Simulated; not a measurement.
Entries from a set of simulations; values are calculated unless marked as measured.

```
! title: PN (built on the sites of a database entry of SbAs): phonons and vibrational spectra
! method: DFT PBEsol, scalar-relativistic, plane waves, PAW
! program: unnamed code
! settings of one run: cutoff 420 eV, 12×12×12 k-mesh, 4×4×4 q-mesh, Gaussian occupations, smearing width 0.02 eV
! cost: 6 runs, 2 min in all on 8 threads of Arm Neoverse V2, shared host (the runs of this entry)
! notes: The structure was built from a prototype and need not be the compound’s stable phase. The program’s warnings: image ties in doubt, near symmetry operations not taken and phonon interpolation lacks dipole term. The relaxed cell left the space group of the starting entry, even within 0.1 Å, so it may not be the phase that the entry, or a measurement on it, describes. Where the field response was not run the interpolation lacks the dipole term, so the LO-TO splitting is missing from branches, density of states and sums. The starting cell was built on a prototype and not taken from a measurement, so the phase need not exist. [rest of the remark cut]
! space group after relaxation (within 0.01 Å): Fm-3m
! volume per atom: 9.99 Å³
! gap on the k-mesh: 0.189 eV
! highest optical mode at the zone centre (no LO-TO term): -545 cm⁻¹
! lowest optical zone-centre mode: -545 cm⁻¹
! lowest mode on the q mesh (acoustic modes at Γ apart): -545 cm⁻¹
! highest frequency on the path or at a solved wavevector: 512 cm⁻¹
! imaginary modes on the 4×4×4 q mesh: yes
CELL_PARAMETERS angstrom
1.52301 0.87931 2.48700
-1.52301 0.87931 2.48700
0.00000 -1.75862 2.48700
ATOMIC_POSITIONS crystal
P 0.50000 0.50000 0.50000
N 0.00000 0.00000 0.00000
```

[Logs are printed without paths, hosts, clocks, repeated set-up lines and the standing remarks that a program may print on its own settings, such as how far it seeks lower states.]

[Hosts, paths, dates, database ids (printed as entryN), source tags and the programs' standing remarks are cut or masked in the printed files.]
